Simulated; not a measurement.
# Amorphous B2O3: valence band and core levels, part 6 of 7

Wanted: XPS lines and valence band of amorphous B2O3, from a random start taken through short hot and cool dynamics.

DFT, PBEsol, plane-wave PAW, scalar-relativistic; PAW set soft_1.

So far. Step 5 (Dynamics at 300 K): Beyond half the shortest lattice vector, 3.8 Å, g(r) counts periodic images.

### Step 7. Valence states

The base run gives the projected DOS, from which the spectra are built.

File input.yaml:

```yaml
crystal:
  lattice:
    - [7.5910226672, 0.0, 0.0]
    - [0.0, 7.5910226672, 0.0]
    - [0.0, 0.0, 7.5910226672]
  atoms:
    - { symbol: B, position: [0.8078759859, 0.8793998101, 0.5700380483] }
    - { symbol: B, position: [-0.0252032181, 0.4053803855, 0.2358967627] }
    - { symbol: B, position: [0.1193329684, 0.2924107643, -0.0562249084] }
    - { symbol: B, position: [0.7676793377, 0.6258911126, 0.3725896211] }
    - { symbol: B, position: [0.5904602445, 0.7059958624, 0.9088377683] }
    - { symbol: B, position: [0.8496762982, 0.2995988866, 0.4967758001] }
    - { symbol: B, position: [0.4873177529, 0.8799561804, 0.4959146332] }
    - { symbol: B, position: [0.5770456805, 0.9367349539, 0.1679531764] }
    - { symbol: B, position: [0.6004303328, 0.2309066587, 0.2782734811] }
    - { symbol: B, position: [0.7052166602, 0.441814797, 0.7550653848] }
    - { symbol: B, position: [0.3835773169, 0.3813998276, 0.7228317051] }
    - { symbol: B, position: [0.4768715847, 0.4602948311, 0.4238499378] }
    - { symbol: B, position: [0.3087817259, 0.8125753968, 0.7544152818] }
    - { symbol: B, position: [0.0415407167, 0.995737913, 0.8030384089] }
    - { symbol: O, position: [0.4760147878, 0.3602188375, 0.2708729483] }
    - { symbol: O, position: [0.4857535476, 0.8866745894, 1.3157768065] }
    - { symbol: O, position: [0.8490333995, 0.3851849013, 0.6561563588] }
    - { symbol: O, position: [0.329227954, 0.8611335533, 0.5809615865] }
    - { symbol: O, position: [0.8619533053, 0.7640420378, 1.4402444591] }
    - { symbol: O, position: [0.0751891786, 1.3893937026, 0.0891936926] }
    - { symbol: O, position: [0.7000865163, 0.2214603521, 0.4309155685] }
    - { symbol: O, position: [-0.3712489464, 0.817101875, 1.0444379831] }
    - { symbol: O, position: [-0.1608515335, 0.5284265027, 0.2391704981] }
    - { symbol: O, position: [-0.3817113071, 0.1104438963, 0.1451952956] }
    - { symbol: O, position: [0.0269364788, 1.1426666679, 0.9057690216] }
    - { symbol: O, position: [0.554625077, 0.3450572838, 0.7708848091] }
    - { symbol: O, position: [0.7231566639, 0.5976978462, 0.8465265048] }
    - { symbol: O, position: [0.1686318988, 0.8739725913, 0.847033792] }
    - { symbol: O, position: [0.2490291849, 0.3492052771, -0.1657100279] }
    - { symbol: O, position: [-0.0740973755, 0.9716501564, 0.668127625] }
    - { symbol: O, position: [-0.0038763459, 0.3072587298, 0.3870350954] }
    - { symbol: O, position: [0.6049993501, 0.5870415557, 0.4492130783] }
    - { symbol: O, position: [0.4261779082, 0.7001436275, -0.1655052389] }
    - { symbol: O, position: [-0.3668678527, 0.9107136865, 0.5995596349] }
    - { symbol: O, position: [0.3521762782, 0.4332177723, 0.550528404] }
kpoints:
  mp_grid: { grid: [2, 2, 2] }
scf:
  occupations: { method: fermi_dirac, width: 0.03 }
  n_extra_bands: 25
hamiltonian:
  xc: pbesol
  pseudopotentials: { kind: paw, paw: { folder: soft_1 }, xc_functional: pbe }
output:
  forces: true
  stress: true
  dos:
    projected:
      site_lists:
        B: [0, 1, 2, 3, 4, 5, 6, 7, 8, 9, 10, 11, 12, 13]
        O: [14, 15, 16, 17, 18, 19, 20, 21, 22, 23, 24, 25, 26, 27, 28, 29, 30, 31, 32, 33, 34]
    de: 0.05
    e_range: [-30, 12]
    method: { smearing: { sigma: 0.15, scheme: gaussian } }
  write_density: true
  write_potential: true
  elf: true
  volumetric_format: npy
```

Command:

```sh
$ dft run input.yaml --threads 8 --pin off --max-ram 23552MiB --backend cpu --events-out ev --progress --plain --runs-dir out
```

Numbers of over 12 decimals in the logs are rounded to 6 here.

Output:

```text
[...]
Crystal: 35 atoms, lattice volume = 437.422 Å³
Basis set: ecut = 420 eV, 8409 PW (Γ), exchange–correlation on 108×108×108 points (8 copies of the dense FFT grid, shifted against one another)
Bands: 109, of which v1, the nominal top of the filled ones, is band 84 counted from 1 (83 counted from 0)
Symmetry: 1 space group operations
[...]
k-points: 8
[...]
SCF iter   1: F=—  HF=-13956.757995 eV  |F-HF|=—  |Δ(HF+E_count)|=         —  Δρ=1.10e-1  dr2=4.51e1  ethr=3.10e-3  ⟨swp⟩=6.0  Hψ=3709  notcnv=0  defer=59
[...]
SCF iter  11: F=-13943.437223 eV  HF=-13943.437223 eV  |F-HF|=3.35e-8  |Δ(HF+E_count)|=   2.15e-7  Δρ=4.46e-6  dr2=6.79e-8  ethr=5.95e-11  ⟨swp⟩=20.5  Hψ=7928  notcnv=0
SCF 1 converged in 11 iterations: F = -13943.437223 eV  dr2 = 6.79e-8
[...]
WARN: The input density's exchange-correlation potential varies sharply where the density is thin. Do not read a vacuum level from v_tot or v_xc, or from such a field of the output density. On a cell that repeats whose density bears no net charge and no dipole along the vacuum's axis use v_es (v_loc + v_h of the components); under efield.dipole_correction with no amplitude use v_es + v_field, which holds any external [...]
SCF converged after 11 iterations
Free energy (F): -13943.437223 eV
[...]
Internal energy: -13943.437223 eV  (E = F + TS)
E sigma→0 (E₀):  -13943.437223 eV
Fermi energy:    2.850234 eV
[...]
--- Forces (eV/Å), atoms counted from 1 ---
  atom   1  B     -0.02200994    -0.00007830     0.00446646
  atom   2  B      0.00369797     0.00038477    -0.00254492
  atom   3  B      0.00725365     0.00271889     0.00107074
  atom   4  B      0.00368171    -0.00615462    -0.00327924
  atom   5  B      0.01635669     0.00394567    -0.00419286
  atom   6  B      0.02010556    -0.01748995    -0.00592741
  atom   7  B      0.00578961    -0.00820517    -0.02363967
  atom   8  B      0.00912351    -0.00249291    -0.00650637
  atom   9  B      0.00215335     0.00240263    -0.01134402
  atom  10  B      0.00133265     0.00878149     0.01758068
  atom  11  B     -0.00379843     0.01036430     0.00095103
  atom  12  B     -0.01047861    -0.01566320    -0.01589621
  atom  13  B     -0.01054317     0.01217204     0.01450874
  atom  14  B     -0.00080935     0.01539376     0.01059474
  atom  15  O     -0.00138765     0.01023751     0.01483769
  atom  16  O     -0.01292428     0.01046952    -0.00759831
  atom  17  O     -0.01192447     0.00929139     0.00117111
  atom  18  O      0.00461136    -0.00686269     0.00521331
  atom  19  O      0.00698852     0.00829189     0.00247613
  atom  20  O     -0.00073842     0.00369241     0.00008609
  atom  21  O     -0.00990959    -0.01586472    -0.02019604
  atom  22  O      0.00343374    -0.00175329     0.01796460
  atom  23  O     -0.02281675     0.00501072    -0.00743018
  atom  24  O      0.00305107     0.01634676     0.00325527
  atom  25  O     -0.00512495    -0.01936026     0.00227037
  atom  26  O      0.00938407     0.00772661    -0.01363346
  atom  27  O     -0.00338354    -0.01305357    -0.00056279
  atom  28  O      0.01064518    -0.01100760    -0.00632908
  atom  29  O      0.00920718     0.00080204     0.00237975
  atom  30  O     -0.00712866    -0.00091009     0.00589144
  atom  31  O     -0.00909448    -0.00455536     0.00156127
  atom  32  O      0.00913589    -0.00940769    -0.01683476
  atom  33  O     -0.01396681     0.01730017    -0.00613525
  atom  34  O      0.01717905    -0.01092182     0.01820857
  atom  35  O      0.00289159    -0.00154575     0.02757341
  max |Σ_I F_I| component: 1.67e-5 eV/Å
--- Stress (GPa, compression-positive) ---
       -0.380422      -0.021075       1.056850
       -0.021083       1.090561      -1.111847
        1.056842      -1.111849      -2.326496
  P = ⅓ Tr σ = -0.5388 GPa (-5.388 kbar)
--- Band table (eV; the first three rows and the last of 8) ---
  k-point 0: bands = [... 80 lower, -0.3265, -0.1790, -0.1372, -0.0528, 5.8338, 6.1431, 6.2207, 6.6751, ... 21 higher]
  k-point 1: bands = [... 80 lower, -0.2338, -0.1609, -0.1008, -0.0250, 5.7722, 6.2387, 6.5929, 6.9531, ... 21 higher]
  k-point 2: bands = [... 80 lower, -0.2718, -0.2196, -0.1183, -0.0597, 5.7501, 6.3635, 6.7015, 6.7958, ... 21 higher]
  k-point 7: bands = [... 80 lower, -0.2212, -0.2014, -0.1021, -0.0671, 5.7318, 6.5584, 6.7004, 6.8248, ... 21 higher]
```

It took 5.3 s on 8 threads of Arm Neoverse V2, shared host; peak memory 1.9 GiB; 40 s of CPU time.

A gap read on the k-mesh alone can miss the band edges.

Numbers from this step:

```yaml
pressure: -0.5388 GPa
gap_on_the_k_mesh: 5.724 eV
zero_of_energy: valence-band maximum
share_of_occupied_states_in_no_projected_shell: 0.0078 of the occupied states in the window
```

The DOS has structure finer than the step of the table below, so its rows give means over 2 eV, whole bins alone (the curve runs from -22.1 to 10.7 eV). Peaks (eV: height): total -19.4: 15.8, -17.7: 36.1, -6.4: 16.6, -0.9: 29.8; O 2p -6.4: 11.2, -0.9: 28.6; B 2p -17.7: 10.2, 6.8: 8.04, 7.7: 9.57, 8.6: 7.16; B 2s -20.1: 1.81, -19.4: 3.38, -9.0: 2.07, 10.3: 2.16; O 2s -19.4: 10.2, -17.7: 25.0.

The DOS by E, zero at the valence-band maximum; means over each step; values in states/eV/cell:

```tsv
E (eV)	total	O 2p	B 2p	B 2s	O 2s
-20	6.21	0.207	0.632	1.35	3.98
-18	14.8	0.271	3.68	0.655	10.1
-16	0	0	0	0	0
-14	0	0	0	0	0
-12	0	0	0	0	0
-10	1.10	0.802	0.0481	0.233	0.00563
-8	9.44	6.62	1.27	1.30	0.137
-6	11.0	7.43	2.99	0.283	0.131
-4	8.70	6.16	1.96	0.0490	0.430
-2	19.5	17.0	1.66	0.0603	0.606
0	13.3	12.8	0.199	0.0156	0.142
2	0	0	0	0	0
4	0	0	0	0	0
6	4.24	0.657	3.07	0.197	0.124
8	12.0	2.26	6.90	0.973	0.653
```

Simulated valence spectra by photon energy, shown to 13 eV, since a deeper line would dwarf them at some energies; the 100 % can be that line's tail at the edge; this run's widths, added to any smearing of the DOS itself: Gaussian 0.2 eV, Lorentzian 0.05 eV plus 0.05 an eV of depth. Intensity against binding energy, zero at the valence-band maximum; values in % of the maximum within 13 eV:

```tsv
binding energy (eV)	21.2 eV	100 eV	1486.7 eV	5414.7 eV	9251.7 eV
-1.0	1.17	1.18	2.27	2.44	2.47
-0.5	2.45	2.46	3.59	3.35	3.30
0.0	53.7	53.8	49.3	28.8	25.0
0.5	87.7	87.9	86.8	56.5	50.8
1.0	95.8	95.7	96.8	65.0	59.1
1.5	75.5	74.9	96.5	82.7	80.0
2.0	63.1	62.0	98.7	97.4	97.1
2.5	54.4	51.4	87.8	90.1	90.5
3.0	44.0	39.8	68.4	70.5	70.8
3.5	36.9	33.1	65.9	72.4	73.6
4.0	31.2	27.8	60.6	68.8	70.2
4.5	21.4	18.3	35.9	39.2	39.8
5.0	18.7	15.9	30.5	32.8	33.2
5.5	27.4	22.4	31.4	28.4	27.7
6.0	41.1	33.0	38.0	29.1	27.2
6.5	43.5	35.0	40.0	30.0	27.9
7.0	34.9	29.1	38.6	32.1	30.5
7.5	31.8	28.0	44.1	40.5	39.2
8.0	28.1	25.9	44.8	42.4	41.2
8.5	23.4	22.2	39.4	37.2	36.1
9.0	20.3	19.6	34.6	32.2	31.1
9.5	7.02	6.90	14.7	15.3	15.2
10.0	2.57	2.66	8.58	10.4	10.7
10.5	1.45	1.64	7.57	9.96	10.4
11.0	0.973	1.24	7.66	10.5	11.0
11.5	-	1.06	8.25	11.6	12.2
12.0	-	0.978	9.23	13.2	13.9
12.5	-	0.965	10.6	15.3	16.2
```

Maxima picked by a test of local sharpness, so broad peaks and shoulders can be missing; peaks within 0.45 eV of a curve's cut are left out. Valence peaks, by row:

```tsv
photon energy (eV)	binding energy (eV)	height (% of the maximum within 13 eV)	main shell	its share (%)
21.2	6.275	45.57	O 2p	74.55
21.2	2.625	54.97	O 2p	86.3
21.2	2.025	63.17	O 2p	92.4
21.2	0.8247	100	O 2p	98.22
100	17.87	42.24	O 2s	92.76
100	6.275	36.54	O 2p	93.02
100	1.975	62.02	O 2p	94.38
100	0.8247	100	O 2p	98.28
1487	17.87	760.9	O 2s	99.07
1487	7.775	45.91	O 2p	37.48
1487	6.325	41.12	O 2p	59.04
1487	5.025	30.57	O 2s	62.07
1487	3.425	66.78	O 2s	65.39
1487	2.075	100	O 2s	57.66
1487	1.525	96.67	O 2p	52.56
1487	0.8747	98.85	O 2p	70.91
5415	17.87	1128	O 2s	99.36
5415	7.775	43.13	O 2s	52.25
5415	6.275	30.55	O 2s	56.42
5415	5.025	32.86	O 2s	85.87
5415	3.425	72.87	O 2s	89.12
5415	2.125	100	O 2s	86.16
9252	17.87	1196	O 2s	99.42
9252	7.775	41.92	O 2s	57
9252	6.275	28.33	O 2s	64.52
9252	4.975	33.23	O 2s	90.39
9252	3.425	73.94	O 2s	93.14
9252	2.125	100	O 2s	91.37
```

The intensity has structure finer than the step of the table below, so its rows give means over 1 eV, whole bins alone (the curve runs from -22.1 to 1.40 eV). Peaks (eV: height): B K -17.8: 98.2, -6.3: 99.9, -2.8: 72.6; B K, E along x -17.8: 109, -6.4: 125, -2.8: 70.0; B K, E along y -17.9: 75.8, -6.2: 83.4, -4.2: 94.7; B K, E along z -17.9: 111, -6.1: 99.1, -2.8: 60.8; O K -6.3: 35.2, -0.8: 99.7.

Shapes are the site's partial DOS without matrix elements, which overweights lines from ligand s bands. Intensity against emission energy less the core level's binding energy, zero at the valence-band maximum; means over each step; 7 of 8 lines; values in % of the unpolarised maximum:

```tsv
emission energy less the core level's binding energy (eV)	B K	B K, E along x	B K, E along y	B K, E along z	O K	O K, E along x	O K, E along y
-21	6.47	6.84	5.38	7.20	0.286	0.337	0.210
-20	19.6	20.3	16.7	21.7	0.748	0.909	0.528
-19	49.2	51.6	40.4	55.7	1.21	1.50	0.865
-18	87.7	96.1	68.5	98.5	1.04	1.32	0.721
-17	38.8	45.1	29.8	41.6	0.495	0.613	0.364
-16	9.36	10.6	7.29	10.2	0.294	0.333	0.240
-15	4.19	4.68	3.30	4.59	0.289	0.312	0.247
-14	2.55	2.82	2.03	2.80	0.341	0.360	0.295
-13	1.89	2.09	1.52	2.07	0.446	0.468	0.386
-12	1.69	1.86	1.36	1.84	0.652	0.680	0.556
-11	1.88	2.08	1.51	2.05	1.13	1.18	0.946
-10	3.18	3.58	2.47	3.49	3.25	3.29	2.62
-9	12.6	14.2	9.52	14.0	15.7	15.9	12.2
-8	32.9	37.1	21.1	40.4	23.9	27.8	18.1
-7	68.8	86.2	49.6	70.6	29.1	32.9	25.0
-6	85.8	94.8	72.8	90.0	30.7	29.3	28.8
-5	42.7	28.3	52.6	47.1	17.2	13.0	20.9
-4	57.9	41.4	86.2	46.1	26.4	22.9	30.0
-3	66.1	61.5	82.7	54.0	41.1	41.5	39.5
-2	43.0	35.0	58.5	35.4	61.8	64.6	60.0
-1	19.3	15.3	25.7	17.0	91.7	93.9	102
0	5.83	5.41	6.67	5.42	49.1	45.0	54.1
```

Sums over each group's atoms; left-over states aren't shared out by site. Site centres, by row:

```tsv
group	element	shell	occupied states	centre of occupied part (eV)	centre up to the window's top (eV)
B	B	2s	7.892	-13.52	-4.932
B	B	2p	24.89	-9.534	-1.2
O	O	2s	30.97	-17.05	-14.88
O	O	2p	102.6	-3.437	-2.719
```

The broadened DOS, unweighted empty DOS by E, zero at the valence-band maximum; read off at these points:

```tsv
E (eV)	broadened DOS, unweighted empty DOS (states/eV/cell)
4.50	0
5.00	0.0189
5.50	1.61
6.00	3.56
6.50	6.62
7.00	10.5
7.50	13.5
7.65	14.2
8.00	12.8
8.50	11.5
9.00	7.47
9.50	6.39
10.00	8.75
```

Valence density in the ac plane at fractional y = 0.887, with atoms of B and O within 0.2 Å of it. It is the smooth field of the valence electrons, not physical close to the nuclei.

Ten steps, logarithmic in the rise over the least value, from '0' (0.0 e/Å³) to '9' (7.2 e/Å³), each cell a mean:
```
023442100013454210000
236775211011222100000
358996421111111000011
358997432110000000112
346776432111111011233
433444443212333223455
421224665323676434566
321135887435898655665
210136998546898754554
100125887656777654432
000013555545554444432
000001234565422234431
000000124676421123321
000000025898531111210
000000026898631000000
000000024787532100000
000000012455542100000
000000001234554210000
000000000135665310000
000000000125776410000
001111000024676310000
```
Columns run along a (7.6 Å), rows up along c (7.6 Å). Atoms in or near the plane, at fractional coordinates: B at (0.81, 0.57), B at (0.49, 0.50), O at (0.49, 0.32), O at (0.33, 0.58), O at (0.17, 0.85), O at (0.63, 0.60).

ELF in the ac plane at fractional y = 0.887, with atoms of B and O within 0.2 Å of it. It is the smooth field of the valence electrons, not physical close to the nuclei.

Values, 11 rows by 16 columns, each cell a mean:
```
0.22 0.59 0.80 0.83 0.59 0.12 0.03 0.04 0.21 0.53 0.66 0.55 0.24 0.02 0.01 0.04
0.41 0.78 0.60 0.66 0.76 0.34 0.20 0.12 0.05 0.08 0.11 0.06 0.01 0.05 0.15 0.18
0.29 0.48 0.65 0.63 0.50 0.33 0.31 0.11 0.05 0.24 0.34 0.16 0.06 0.34 0.58 0.54
0.51 0.12 0.10 0.21 0.56 0.76 0.64 0.19 0.30 0.77 0.79 0.67 0.30 0.57 0.80 0.77
0.32 0.06 0.09 0.64 0.82 0.61 0.76 0.45 0.51 0.76 0.57 0.80 0.34 0.16 0.50 0.47
0.03 0.01 0.09 0.59 0.74 0.64 0.55 0.22 0.23 0.54 0.51 0.42 0.33 0.50 0.41 0.16
0.13 0.01 0.01 0.08 0.09 0.12 0.45 0.73 0.74 0.48 0.12 0.05 0.27 0.58 0.60 0.42
0.10 0.01 0.00 0.00 0.08 0.48 0.81 0.63 0.59 0.76 0.38 0.05 0.06 0.22 0.32 0.26
0.01 0.00 0.00 0.00 0.08 0.36 0.60 0.68 0.65 0.45 0.30 0.17 0.04 0.01 0.02 0.02
0.00 0.01 0.02 0.01 0.00 0.02 0.08 0.21 0.44 0.63 0.71 0.55 0.27 0.05 0.00 0.00
0.03 0.14 0.35 0.39 0.16 0.01 0.02 0.18 0.62 0.79 0.79 0.77 0.51 0.11 0.00 0.00
```
Columns run along a (7.6 Å), rows up along c (7.6 Å). Atoms in or near the plane, at fractional coordinates: B at (0.81, 0.57), B at (0.49, 0.50), O at (0.49, 0.32), O at (0.33, 0.58), O at (0.17, 0.85), O at (0.63, 0.60).

Electrostatic potential energy in the ac plane at fractional y = 0.887, with atoms of B and O within 0.2 Å of it. With pseudopotentials it is smooth inside the atoms' cores, unlike the true potential.

Ten even steps from '_' (-40 eV) to '@' (8 eV), each cell a mean:
```
@@@@@@@@@@@@@@@@@@@@@@@@%%%%@@@@@@@@@@@@@@
@@%%**--==%%@@@@@@@@@@@@@@@@@@@@@@@@@@@@@@
%%##::____++%%%%@@@@@@@@@@@@@@@@@@@@@@@@%%
##**::____==**##%%@@@@@@@@@@@@@@@@@@@@@@%%
####**----++--==##%%@@@@@@@@@@@@@@@@@@@@%%
%%%%%%%%%%**==++##%%@@@@@@@@@@@@@@%%%%##%%
%%@@@@@@%%##**++##%%@@@@##++**%%####**++**
@@@@@@@@@@**::..==%%%%##::__..++::..==++##
@@@@@@@@@@++..__::++====..____::____..**%%
@@@@@@@@@@##::..::..__..--::==++____::##@@
@@@@@@@@@@@@%%**++______++%%%%##++==**%%@@
@@@@@@@@@@@@@@@@##--..--##%%@@%%%%%%%%@@@@
@@@@@@@@@@@@@@@@%%==..==%%@@@@@@@@@@@@@@@@
@@@@@@@@@@@@@@@@##..__..##@@@@@@@@@@@@@@@@
@@@@@@@@@@@@@@@@##..____**%%@@@@@@@@@@@@@@
@@@@@@@@@@@@@@@@%%==..--++##%%@@@@@@@@@@@@
@@@@@@@@@@@@@@@@@@%%**::..--##%%@@@@@@@@@@
@@@@@@@@@@@@@@@@@@%%**::__--##@@@@@@@@@@@@
@@@@@@@@@@@@@@@@@@@@##++----##@@@@@@@@@@@@
@@@@@@@@@@@@@@@@@@@@%%##==::++@@@@@@@@@@@@
@@@@@@@@@@@@@@@@@@@@@@%%**==**@@@@@@@@@@@@
```
Columns run along a (7.6 Å; values clipped at the 3rd and 97th percentile), rows up along c (7.6 Å). Atoms in or near the plane, at fractional coordinates: B at (0.81, 0.57), B at (0.49, 0.50), O at (0.49, 0.32), O at (0.33, 0.58), O at (0.17, 0.85), O at (0.63, 0.60).

Recipe: projected DOS times atomic cross section and asymmetry factor (linear light, 0° from the polarisation), occupied states only, Fermi edge at 20 K, a Lorentzian width of 0.05 eV growing by 0.05 eV per eV of binding energy, and a resolution of 0.2 eV. Curves are cut 10 eV under the photon energy, above any shell that the free atom's threshold puts out of reach, or at the lower edge of the window: 11.2 eV at 21.2 eV, 22.1 eV at 100 eV, 22.1 eV at 1486.7 eV, 22.1 eV at 5414.7 eV and 22.1 eV at 9251.7 eV. Matrix elements of the solid and inelastic losses aren't modelled, nor non-dipole terms, which matter above 3 keV.

Share of each shell in the spectrum's area (%), by photon energy:

```tsv
shell	21.2 eV	100 eV	1486.7 eV	5414.7 eV	9251.7 eV
B 2s	1.6	2.7	3.4	2.8	2.6
B 2p	11.2	1.5	0.1	0.0	0.0
O 2s	0.0	23.6	86.7	94.9	96.1
O 2p	87.2	72.2	9.8	2.3	1.3
```

Cross sections used, in Mb an electron:

```tsv
shell	21.2 eV	100 eV	1486.7 eV	5414.7 eV	9251.7 eV
B 2s	0.80	0.12	1.4e-4	2.8e-6	5.0e-7
B 2p	1.6	0.027	2.4e-6	1.4e-8	1.4e-9
O 2s	-	0.26	9.4e-4	2.4e-5	4.8e-6
O 2p	2.7	0.29	6.3e-5	4.6e-7	5.3e-8
```

The largest force component on a free atom is 0.028 eV/Å, so the atoms are at rest for these settings too.

[end of part 6 of 7]

[Logs are printed without paths, hosts, clocks, repeated set-up lines and the standing remarks that a program may print on its own settings, such as how far it seeks lower states.]

[Hosts, paths, dates, database ids (printed as entryN), source tags and the programs' standing remarks are cut or masked in the printed files.]

[Maps of the electrostatic potential energy from the program leave out the sawtooth potential of an applied field or a dipole correction, so their vacuum need not be flat; work functions include it.]
